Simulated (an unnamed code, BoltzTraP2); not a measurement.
**Band extrema and thermoelectric coefficients of Sr2SeO (invented, started as CuAu-ordered zincblende)**

How do electrons and holes move in Sr2SeO (invented, started as CuAu-ordered zincblende)? Find the band edges, their curvature and the transport coefficients against doping.

Calculated with the unnamed code; DFT LDA, scalar-relativistic, plane waves, PAW.

## 1. Set-up

Symmetry: P-4m2, No. 115, tetragonal system. Conventional cell: a = 4.621 Å, b = 4.621 Å, c = 6.536 Å, α = 90.00°, β = 90.00°, γ = 90.00°. Nearest to O lie 4 Sr at 2.83 Å. Nearest to Se lie 4 Sr at 2.83 Å. Nearest to Sr lie 2 O at 2.83 Å and 2 Se at 2.83 Å. Farther neighbours and most contacts between anions are not listed.

## 2. A first look on a coarse mesh

A coarse mesh with broad smearing shows cheaply whether there is a gap and how far the cell is from rest. The later settings follow from it.

Input file input.yaml:

```yaml
crystal:
  lattice:
    - [4.62137, 0.0, 0.0]
    - [0.0, 4.62137, 0.0]
    - [0.0, 0.0, 6.53561]
  atoms:
    - { symbol: O, position: [0.0, 0.0, 0.0] }
    - { symbol: Se, position: [0.5, 0.5, 0.5] }
    - { symbol: Sr, position: [0.0, 0.5, 0.25] }
    - { symbol: Sr, position: [0.5, 0.0, 0.75] }
kpoints:
  mp_grid: { grid: [4, 4, 4] }
hamiltonian:
  xc: lda
scf:
  occupations: { method: gaussian, width: 0.1 }
output:
  forces: true
  stress: true
  eigenvalues: true
```

Command:

```
$ dft run input.yaml --threads 2 --pin off --max-ram 5120MiB --backend cpu --events-out ev --progress --plain --runs-dir out
```

Numbers of over 12 decimals in the logs are rounded to 6 here.

The program printed:

```text
Engine: dft, x86_64-unknown-linux-gnu
Pseudopotentials: kind: paw
Pseudopotential: O, paw, valence charge 6, recommended cutoff 420 eV (normal), O.paw
Pseudopotential: Se, paw, valence charge 16, recommended cutoff 420 eV (normal), Se.paw
Pseudopotential: Sr, paw, valence charge 10, recommended cutoff 420 eV (normal), Sr.paw
Functional definition: SPW92
  exchange = slater_x
  correlation = pw_c
Crystal: 4 atoms, lattice volume = 139.581 Å³
Basis set: ecut = 420 eV, 2725 PW (Γ)
Bands: 26, of which v1, the nominal top of the filled ones, is band 21 counted from 1 (20 counted from 0)
Symmetry: 8 space group operations
Space group: P-4m2 (ITA 115), of the structure as read, at distance tolerance 5.2e-5 Å
k-points: 18 of 64 (time reversal used)
Non-local potential: O, projectors of the file, l = 0: 2, l = 1: 2, l = 2: 1
Non-local potential: Se, projectors of the file, l = 0: 2, l = 1: 2, l = 2: 3, l = 3: 1
Non-local potential: Sr, projectors of the file, l = 0: 3, l = 1: 2, l = 2: 2
PAW form: soft (Blöchl's): semilocal exchange-correlation on the pseudo side does not see the compensation charge
PAW frozen core: O, regenerated for the run's functional, and the local potential with it (the file was generated under x = pbe(κ = 0.804, μ = 0.219515), c = pbe(β = 0.066725))
PAW frozen core: Se, regenerated for the run's functional, and the local potential with it (the file was generated under x = pbe(κ = 0.804, μ = 0.219515), c = pbe(β = 0.066725))
PAW frozen core: Sr, regenerated for the run's functional, and the local potential with it (the file was generated under x = pbe(κ = 0.804, μ = 0.219515), c = pbe(β = 0.066725))
PAW one-centre angular grid: O, 110 points (default); XC on 64 Gauss nodes
PAW one-centre angular grid: Se, 590 points (default); XC on 64 Gauss nodes
PAW one-centre angular grid: Sr, 110 points (default); XC on 64 Gauss nodes
Initial density: superposition of atomic densities (neutral atoms: chi_scale 0, normalization atom), corrected by the library's trained network
Initial wavefunctions: pseudopotential atomic-orbital guess
Functional: x = slater, c = lda
SCF iter   1: F=—  HF=-12831.572047 eV  |F-HF|=—  |Δ(HF+E_count)|=         —  Δρ=6.13e-3  dr2=5.54e-2  ethr=1.77e-3  ⟨swp⟩=11.4  Hψ=2826  notcnv=0
preconditioner: auto → Resta (q_TF=auto, 2.233 Å⁻¹)  ε∞=2.6  [insulator: Δε(μ)=1.340 eV  Ē_g=13.142 eV  σ=0.100 eV  W_gap=1.00  n_scr=28 (ndim 8)  ℏωp=16.6 eV  f_vac=0.169  D(μ)=0.00/eV (n_scr^D=0)  ε∞_Penn≈2.6]
SCF iter   2: F=—  HF=-12831.573608 eV  |F-HF|=—  |Δ(HF+E_count)|=   1.56e-3  Δρ=6.25e-3  dr2=4.93e-2  ethr=1.32e-4  ⟨swp⟩=2.1  Hψ=817  notcnv=0  defer=5
SCF iter   3: F=—  HF=-12831.565902 eV  |F-HF|=—  |Δ(HF+E_count)|=   7.71e-3  Δρ=1.63e-3  dr2=2.10e-3  ethr=1.17e-4  ⟨swp⟩=2.0  Hψ=603  notcnv=0
automatic band count: iteration 3 solves 25 bands in place of 26: the levels show a gap, and the empty bands left out lie too high to hold charge; the band table lists the bands solved (type scf.n_extra_bands for more)
SCF iter   4: F=—  HF=-12831.566283 eV  |F-HF|=—  |Δ(HF+E_count)|=   3.81e-4  Δρ=2.42e-4  dr2=1.06e-4  ethr=5.00e-6  ⟨swp⟩=2.7  Hψ=716  notcnv=0
SCF iter   5: F=—  HF=-12831.566354 eV  |F-HF|=—  |Δ(HF+E_count)|=   7.15e-5  Δρ=6.34e-5  dr2=1.08e-5  ethr=2.52e-7  ⟨swp⟩=2.3  Hψ=627  notcnv=0
SCF iter   6: F=—  HF=-12831.566355 eV  |F-HF|=—  |Δ(HF+E_count)|=   1.04e-6  Δρ=2.20e-5  dr2=1.21e-6  ethr=2.58e-8  ⟨swp⟩=2.8  Hψ=788  notcnv=0
SCF iter   7: F=—  HF=-12831.566355 eV  |F-HF|=—  |Δ(HF+E_count)|=   4.49e-7  Δρ=9.14e-6  dr2=1.89e-7  ethr=2.87e-9  ⟨swp⟩=2.0  Hψ=823  notcnv=0
SCF iter   8: F=-12831.566355 eV  HF=-12831.566355 eV  |F-HF|=3.12e-9  |Δ(HF+E_count)|=   1.19e-7  Δρ=2.61e-6  dr2=1.11e-8  ethr=2.38e-10  ⟨swp⟩=7.0  Hψ=2159  notcnv=0
SCF 1 converged in 8 iterations: F = -12831.566355 eV  dr2 = 1.11e-8
  greatest PAW one-centre occupation: 1.000 electrons in one spin orbital (limit 2), on the Se atom at site 1 (counted from 0), in its partial waves of l = 2
SCF converged after 8 iterations
Free energy (F): -12831.566355 eV
Harris-Foulkes:  -12831.566355 eV  (|F-HF|=3.12e-9)
Internal energy: -12831.566355 eV  (E = F + TS)
E sigma→0 (E₀):  -12831.566355 eV
Fermi energy:    4.179423 eV
--- Per-component energies (eV) ---
  E_band       = -705.176407
  E_kinetic    = 779.380534
  E_local      = -5175.564655  (includes V_loc(G=0)·N_el)
  E_nonlocal   = -128.915627
  E_hartree    = 2120.286192
  E_xc         = -518.356163
  E_vxc        = -514.143889  (∫ρ·V_xc dr)
  E_paw        = -7165.928169  (= ΣΔE_a)
  E_vpaw       = 93.495051  (= ΣTr[D̂ρ^β])
  E_aug_tail   = 0.001780  (compensation charges beyond the density's cutoff)
  E_ewald      = -2745.372803
  E_core_change = 2.902555  (= ΣΔE_core)
  E_smearing   = -0.000000  (= −TS)
  E_closure    = -0.000000  (closes the sum)
  Σ components = -12831.566355   (vs F -12831.566355, Δ=0.00e0)
--- Forces (eV/Å), atoms counted from 1 ---
  atom   1  O      0.00000000     0.00000000     0.00000000
  atom   2  Se     0.00000000     0.00000000     0.00000000
  atom   3  Sr     0.00000000     0.00000000    -2.37695402
  atom   4  Sr     0.00000000     0.00000000     2.37695402
  max |Σ_I F_I| component: 4.44e-16 eV/Å
--- Stress (GPa, compression-positive) ---
       -4.033389       0.000000       0.000000
        0.000000      -4.033389       0.000000
       -0.000000       0.000000      -4.037108
  P = ⅓ Tr σ = -4.0346 GPa (-40.346 kbar)
--- Band table (eV; the first three rows and the last of 18) ---
  k-point 0: bands = [... 17 lower, 2.1799, 3.0176, 3.3453, 3.3453, 4.9291, 6.2292, 7.6818, 8.7259]
  k-point 1: bands = [... 17 lower, 2.1859, 2.8698, 3.3237, 3.3237, 5.4839, 6.4090, 7.7078, 8.4108]
  k-point 2: bands = [... 17 lower, 2.1922, 2.7607, 3.3022, 3.3022, 6.2649, 6.8221, 7.4271, 7.4891]
  k-point 17: bands = [... 17 lower, 2.4879, 3.0494, 3.0494, 3.4174, 6.0676, 6.6778, 7.5969, 7.5969]
```

Wall time 2.3 s (2 threads of Intel Xeon Platinum 8559C (Emerald Rapids), shared host); peak memory 0.41 GiB.

A gap read on the k-mesh alone can miss the band edges.

This step gave:

```
free energy                         : -12831.5664 eV
pressure                            : -4.035 GPa
energy per atom                     : -3207.8916 eV
volume per atom                     : 34.90 Å³
VBM k                               : -0.5, -0.5, 0
CBM k                               : 0, 0, 0
gap on the ground-state mesh        : 1.506 eV
direct gap on the ground-state mesh : 1.584 eV
```

Force by atom:

| atom | x (eV/Å) | y (eV/Å) | z (eV/Å) | size |
| --- | --- | --- | --- | --- |
| O1 | 0.00 | 0.00 | 0.00 | 0.00 |
| Se2 | 0.00 | 0.00 | 0.00 | 0.00 |
| Sr3 | 0.00 | 0.00 | -2.38 | 2.38 |
| Sr4 | 0.00 | 0.00 | 2.38 | 2.38 |

The cell starts stretched (-4.0 GPa), and the mesh shows a gap of 1.51 eV.

## 3. Rough relaxation

The start is far from rest, so a rough relaxation on the coarse mesh comes first.

Edit input.yaml of step 2 so:

```diff
@@ -20 +20,6 @@
   eigenvalues: true
+relax:
+  adjacent_minimum: "off"
+  f_tol: 0.05
+  max_steps: 80
+  cell: { stress_tol: 0.5 }
```

The program printed:

```text
[...]
Crystal: 4 atoms, lattice volume = 139.581 Å³
Basis set: ecut = 420 eV, 2725 PW (Γ)
Bands: 26, of which v1, the nominal top of the filled ones, is band 21 counted from 1 (20 counted from 0)
Symmetry: 8 space group operations
[...]
k-points: 18 of 64 (time reversal used)
[...]
SCF iter   1: F=—  HF=-12831.572047 eV  |F-HF|=—  |Δ(HF+E_count)|=         —  Δρ=6.13e-3  dr2=5.54e-2  ethr=1.77e-3  ⟨swp⟩=11.4  Hψ=2826  notcnv=0
[...]
SCF iter   8: F=-12831.566355 eV  HF=-12831.566355 eV  |F-HF|=3.06e-9  |Δ(HF+E_count)|=   1.23e-7  Δρ=2.60e-6  dr2=1.11e-8  ethr=2.38e-10  ⟨swp⟩=11.3  Hψ=2438  notcnv=0
SCF 1 converged in 8 iterations: F = -12831.566355 eV  dr2 = 1.11e-8
[...]
relax step   1: F+E_penalty+E_count = -12831.56635535 eV  Δ(F+E_penalty+E_count) = +0.000e0 eV  max|allowed force component| = 2.377e0 eV/Å  Δτ_max = 0.0000 Å  P = -4.035 GPa  Ω = 139.581 Å³  (8 SCF iters, dr2 threshold 1.00e-7 eV, accepted)
Crystal: 4 atoms, lattice volume = 134.518 Å³
Basis set: ecut = 420 eV, 2661 PW (Γ)
[...]
iter 1 solved again at ethr=5.88e-4 eV; its pass at ethr=3.10e-3 eV (dr2=2.47e-1 eV) is discarded
[...]
SCF iter   8: F=-12832.424719 eV  HF=-12832.424719 eV  |F-HF|=5.69e-9  |Δ(HF+E_count)|=   1.57e-7  Δρ=5.51e-6  dr2=5.81e-8  ethr=9.52e-10  ⟨swp⟩=11.4  Hψ=2335  notcnv=0
SCF 2 converged in 8 iterations: F = -12832.424719 eV  dr2 = 5.81e-8
relax step   2: F+E_penalty+E_count = -12832.42471859 eV  Δ(F+E_penalty+E_count) = -8.584e-1 eV  max|allowed force component| = 1.225e0 eV/Å  Δτ_max = 0.1968 Å  P = -5.037 GPa  Ω = 134.518 Å³  energy of the carried Pulay correction = +4.055e-3 eV  (8 SCF iters, dr2 threshold 4.00e-7 eV, accepted)
Crystal: 4 atoms, lattice volume = 121.619 Å³
Basis set: ecut = 420 eV, 2405 PW (Γ)
[...]
SCF iter   8: F=-12833.043332 eV  HF=-12833.043332 eV  |F-HF|=1.92e-9  |Δ(HF+E_count)|=   3.60e-7  Δρ=5.57e-6  dr2=3.73e-8  ethr=7.92e-10  ⟨swp⟩=4.1  Hψ=1678  notcnv=0
SCF 3 converged in 8 iterations: F = -12833.043332 eV  dr2 = 3.73e-8
relax step   3: F+E_penalty+E_count = -12833.04333167 eV  Δ(F+E_penalty+E_count) = -6.186e-1 eV  max|allowed force component| = 2.276e-2 eV/Å  Δτ_max = 0.1988 Å  P = -3.270 GPa  Ω = 121.619 Å³  energy of the carried Pulay correction = +1.510e-2 eV  (8 SCF iters, dr2 threshold 4.00e-7 eV, accepted)
[...]
relax step   4: F+E_penalty+E_count = -12833.14358467 eV  Δ(F+E_penalty+E_count) = -1.003e-1 eV  max|allowed force component| = 3.244e-1 eV/Å  Δτ_max = 0.0494 Å  P = -0.180 GPa  Ω = 112.421 Å³  energy of the carried Pulay correction = +2.367e-2 eV  (7 SCF iters, dr2 threshold 4.00e-7 eV, accepted)
[...]
relax step   5: F+E_penalty+E_count = -12833.15908140 eV  Δ(F+E_penalty+E_count) = -1.550e-2 eV  max|allowed force component| = 2.296e-2 eV/Å  Δτ_max = 0.0290 Å  P = +0.043 GPa  Ω = 112.040 Å³  energy of the carried Pulay correction = +2.404e-2 eV  (7 SCF iters, dr2 threshold 4.00e-7 eV, accepted)
[...]
SCF iter   6: F=-12833.149515 eV  HF=-12833.149515 eV  |F-HF|=5.09e-11  |Δ(HF+E_count)|=  3.38e-10  Δρ=4.27e-7  dr2=2.05e-10  ethr=7.64e-12  ⟨swp⟩=2.7  Hψ=1653  notcnv=0
SCF 6 converged in 6 iterations: F = -12833.149515 eV  dr2 = 2.05e-10
relax step   6: F+E_penalty+E_count = -12833.14951494 eV  Δ(F+E_penalty+E_count) = +9.566e-3 eV  max|allowed force component| = 2.389e-2 eV/Å  Δτ_max = 0.0000 Å  P = -0.103 GPa  Ω = 112.040 Å³  stress off target by 3.11e-1 GPa  SCF on the basis re-selected at this cell (its energy is not comparable with the rows above)  (6 SCF iters)
basis re-selected at this cell: Δ(F+E_penalty+E_count) = +9.566e-3 eV, ΔP = -0.146 GPa vs the last step (what re-selecting the basis moved, of the pressure what is left beyond the Pulay correction that the steps carried, after the strain that the cell walked since its last selection, with what the two solves' SCF thresholds leave and, on support functions, any second-order correction that the steps lacked; it is no measure of the basis error at this ecutwfc). The dense FFT grid was sized anew with the basis: this SCF ran on 30×30×45 points, the steps before it on 32×32×45, so part of this shift can come from that change (see relax.cell in the input reference). [rest of the remark cut]
SCF converged after 6 iterations
Free energy (F): -12833.149515 eV
[...]
Internal energy: -12833.149515 eV  (E = F + TS)
E sigma→0 (E₀):  -12833.149515 eV
Fermi energy:    5.771457 eV
[...]
--- Forces (eV/Å), atoms counted from 1 ---
  atom   1  O     -0.00000000    -0.00000000    -0.00000000
  atom   2  Se    -0.00000000    -0.00000000    -0.00000000
  atom   3  Sr     0.00000000     0.00000000    -0.02388958
  atom   4  Sr     0.00000000     0.00000000     0.02388958
  max |Σ_I F_I| component: 2.06e-16 eV/Å
--- Stress (GPa, compression-positive) ---
        0.001153      -0.000000      -0.000000
       -0.000000       0.001153      -0.000000
       -0.000000      -0.000000      -0.310782
  P = ⅓ Tr σ = -0.1028 GPa (-1.028 kbar)
--- Band table (eV; the first three rows and the last of 18) ---
  k-point 0: bands = [... 17 lower, 3.8403, 3.9539, 4.9892, 4.9892, 6.5194, 8.4366, 9.7739, 10.9732, ... 1 higher]
  k-point 1: bands = [... 17 lower, 3.8703, 3.8703, 4.9205, 4.9205, 7.3658, 8.6328, 9.9874, 11.0791, ... 1 higher]
  k-point 2: bands = [... 17 lower, 3.9042, 3.9042, 4.8493, 4.8493, 8.5545, 8.9832, 9.5454, 10.6447, ... 1 higher]
  k-point 17: bands = [... 17 lower, 4.0994, 4.0994, 4.4742, 4.5290, 8.0067, 8.7746, 9.1154, 9.1154, ... 1 higher]
--- Relaxed structure (5 steps of the walk, 5 accepted, 1 SCFs on fresh bases) ---
  F+E_penalty+E_count = -12833.14951494 eV   max|allowed force component| = 2.389e-2 eV/Å   (the final SCF, on the basis selected at the relaxed cell)
  cell:  # Å, volume = 112.0397 Å³
    - [4.297975, 0, 0]
    - [0, 4.297975, 0.0]
    - [0, 0.0, 6.065184]
  atoms:
    - { symbol: O, position: [0, 0, -3.981396096103058e-19] }
    - { symbol: Se, position: [0.500000, 0.500000, 0.5] }
    - { symbol: Sr, position: [0, 0.500000, 0.186356] }
    - { symbol: Sr, position: [0.500000, 0, 0.813644] }
```

Wall time 13 s (2 threads); peak memory 0.43 GiB; 24 s of CPU time.

Step by step:

| step | energy less that of the first step (eV) | largest force component (eV/Å) | pressure (GPa) | volume (Å³) |
| --- | --- | --- | --- | --- |
| 1 | 0.0000 | 2.3770 | -4.03 | 139.58 |
| 2 | -0.8584 | 1.2253 | -5.04 | 134.52 |
| 3 | -1.4770 | 0.0228 | -3.27 | 121.62 |
| 4 | -1.5772 | 0.3244 | -0.18 | 112.42 |
| 5 | -1.5927 | 0.0230 | 0.04 | 112.04 |
| 6* | -1.5832 | 0.0239 | -0.10 | 112.04 |

Relaxation steps marked * repeat the geometry before them on a plane-wave basis chosen anew for their cell, so energy and pressure can jump there.

The run keeps the 8 symmetry operations that it works with, so distortions that break them were not tested.

| conventional cell, symmetrised | before | after | change |
| --- | --- | --- | --- |
| a (Å) | 4.621 | 4.298 | -7.0 % |
| b (Å) | 4.621 | 4.298 | -7.0 % |
| c (Å) | 6.536 | 6.065 | -7.2 % |
| volume (Å³/atom) | 34.90 | 28.01 | -19.7 % |

The atoms that moved most (Å, as changes of fractional coordinates times the final cell):

| atom | dx | dy | dz | length |
| --- | --- | --- | --- | --- |
| Sr4 | 0.000 | 0.000 | 0.386 | 0.386 |
| Sr3 | 0.000 | 0.000 | -0.386 | 0.386 |

Final coordinates:

```cif
data_structure
_symmetry_space_group_name_H-M 'P 1'
_symmetry_Int_Tables_number 1
_cell_length_a 4.2980
_cell_length_b 4.2980
_cell_length_c 6.0652
_cell_angle_alpha 90.000
_cell_angle_beta 90.000
_cell_angle_gamma 90.000
_cell_volume 112.04
loop_
_atom_site_label
_atom_site_type_symbol
_atom_site_fract_x
_atom_site_fract_y
_atom_site_fract_z
_atom_site_occupancy
O1 O 0.00000 0.00000 0.00000 1
Se2 Se 0.50000 0.50000 0.50000 1
Sr3 Sr 0.00000 0.50000 0.18636 1
Sr4 Sr 0.50000 0.00000 0.81364 1
```

Numbers from this step:

```yaml
free_energy: -12833.1495 eV
pressure: -0.1028 GPa
energy_per_atom: -3208.2874 eV
volume_per_atom: 28.01 Å³
vbm_k: 0, -0.5, 0
gap_on_the_ground_state_mesh: 1.501 eV
direct_gap_on_the_ground_state_mesh: 1.530 eV
```

The relaxation ends with a largest force component of 0.024 eV/Å and a pressure of -0.10 GPa.

(Continued in part 2 of 4.)

[Launcher and loader lines and one remark on files are left out of these logs.]

[Logs are printed without paths, hosts, clocks, repeated set-up lines and the standing remarks that a program may print on its own settings, such as how far it seeks lower states.]

[Hosts, paths, dates, database ids (printed as entryN), source tags and the programs' standing remarks are cut or masked in the printed files.]
